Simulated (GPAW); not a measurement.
Records of electronic-structure calculations.

### STM contrast on alpha-In2Te3 ferroelectric layer monolayer

The cell holds 5 atoms: 3 Te and 2 In. Its edges and angles: a = 4.389 Å, b = 4.389 Å, c = 21.378 Å, α = 90.0°, β = 90.0°, γ = 120.0°. Vacuum lies along c.

```yaml
method: GPAW, PAW setups; slab in vacuum (and 1 further level or step)
program: GPAW 26.7.0
settings_of_one_run: mode pw, cutoff 400 eV, PBE, k mesh (9, 9), fermi-dirac smearing, smearing width 0.05 eV, nbands 160, dipole on, probe 4.8 Å, height 3 Å, vac 7 Å, STM (-2, -1, 1.5) V
cost: 2 runs, 17 min in all on 1 thread of Arm Neoverse V1, shared host (the runs of this entry)
notes: The levels nearest the Fermi level on the mesh lie 0.642 eV apart, so the slab is gapped there: the smearing puts the Fermi level inside the gap, and from either face the ionisation energy is the work function plus 0.38 eV. Both are Kohn-Sham levels on the mesh, and semilocal gaps are too small, so the affinity tends to come out too large and the ionisation energy too small. The images are of Tersoff-Hamann type: an s-wave tip, no tip-sample forces, heights closer than in a microscope. The relaxation of atoms and cell ran in a fully periodic cell without the dipole layer, so the atoms of this polar layer felt a small spurious field. The layer’s cell and atoms come from the relaxation; spin-orbit coupling and temperature are left out.
work_function_upper_and_lower_face_fermi_level_placed_in_the_gap_by_the_smearing: 5.158 and 4.308 eV
ionisation_energy_from_the_upper_face_highest_filled_level_on_the_mesh: 5.54 eV
electron_affinity_from_the_upper_face_lowest_empty_kohn_sham_level_on_the_mesh: 4.90 eV
dipole_along_the_normal: -0.0792 e Å
corrugation_at_minus_2_v: 0.802 Å
corrugation_at_minus_1_v: 0.801 Å
corrugation_at_1p5_v: 0.526 Å
```

The corrugation at constant current is largest at -2 V, where the tip height varies by 0.80 Å over the cell. Negative sample bias images filled states, positive bias empty ones. The two faces differ by 0.85 eV, the step that the slab's dipole makes (e p/(ε0 A) gives 0.86 eV), so the dipole layer is needed.

[Logs are printed without paths, hosts, clocks, repeated set-up lines and the standing remarks that a program may print on its own settings, such as how far it seeks lower states.]

[Hosts, paths, dates, database ids (printed as entryN), source tags and the programs' standing remarks are cut or masked in the printed files.]
